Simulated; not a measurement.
Records of electronic-structure calculations. Some values are withheld and marked by numbers in brackets.

**Ge(111) with NH2 on 50 % of the top atoms and H on the rest: bands and core levels**

The cell holds 36 atoms: 10 H, 2 N and 24 Ge. Cell: a = 8.004 Å, b = 8.004 Å, c = 25.263 Å, α = 90.0°, β = 90.0°, γ = 60.0°. It derives from Ge. How the cell was made: terminated face; group: NH2; share of top atoms: 0.5; rest: H; oxygen in back bonds: 0; lower face: H.; then relaxed. Regions: ad, 8 atoms (2 N and 6 H); L1, 4 atoms (4 Ge); L2, 4 atoms (4 Ge); L3, 4 atoms (4 Ge); mid, 4 atoms (4 Ge); rest, 12 atoms (8 Ge and 4 H). Vacuum lies along c.

| Property | Result |
| --- | --- |
| method | DFT, PBE, plane-wave PAW, default files, scalar-relativistic |
| program | unnamed code |
| settings of one run | cutoff 420 eV, 3×3×1 k-mesh, Fermi-Dirac occupations, smearing width 0.02 eV, photon energies (21.2, 100, 250, 1486.7, 8047.8) eV, gaussian fwhm 0.2 eV, lorentzian fwhm at zero 0.05 eV, sample temperature 20 K, light unpolarised, analyser angle 54.7 deg from the beam (unpolarised) or the polarisation (linear), emission gaussian fwhm 0.5 eV, emission angle 30 deg from the normal, DOS method Gaussian, spectral half width 0.2 eV, supercell matrix ([2, 0, 0], [0, 2, 0], [0, 0, 1]), paw, dipole on, PAW set soft 2 |
| cost | 4 runs, 16 min in all on 8 threads of Arm Neoverse V1, shared host (the runs of this entry) |
| notes | The program’s warnings: xc potential rough in thin density. At 1486.7 eV the valence spectrum has its highest listed peaks within 13 eV at 2.1 eV (Ge 4p), 3.0 eV (Ge 4p), 7.5 eV (Ge 4s), 10.0 eV (Ge 4s) and 10.5 eV (Ge 4s), and the deeper Ge 3d line at 24.5 eV is higher still (without the spin–orbit splitting that a measurement shows). The affinity uses the Kohn–Sham gap, which is too small, so the true affinity is lower and the true ionisation potential usually higher. |
| ionisation potential | 4.01 eV (upper face; lower face 4.28 eV) |
| electron affinity (Kohn–Sham) | [1] |
| Ge core shifts among the listed atoms, from the last listed one | -0.00 to +0.33 eV |

Q: Give the missing entries.

[1] electron affinity (Kohn–Sham) (Ge12H5N): 3.47 eV (slab's lowest empty level against the upper vacuum). The valence top of Ge(111) with NH2 on 50 % of the top atoms and H on the rest lies 4.01 eV (upper face; lower face 4.28 eV) below the vacuum and the lowest empty level 3.47 eV below the vacuum of the upper face.

[Hosts, paths, dates, database ids (printed as entryN), source tags and the programs' standing remarks are cut or masked in the printed files.]

[Maps of the electrostatic potential energy from the program leave out the sawtooth potential of an applied field or a dipole correction, so their vacuum need not be flat; work functions include it.]
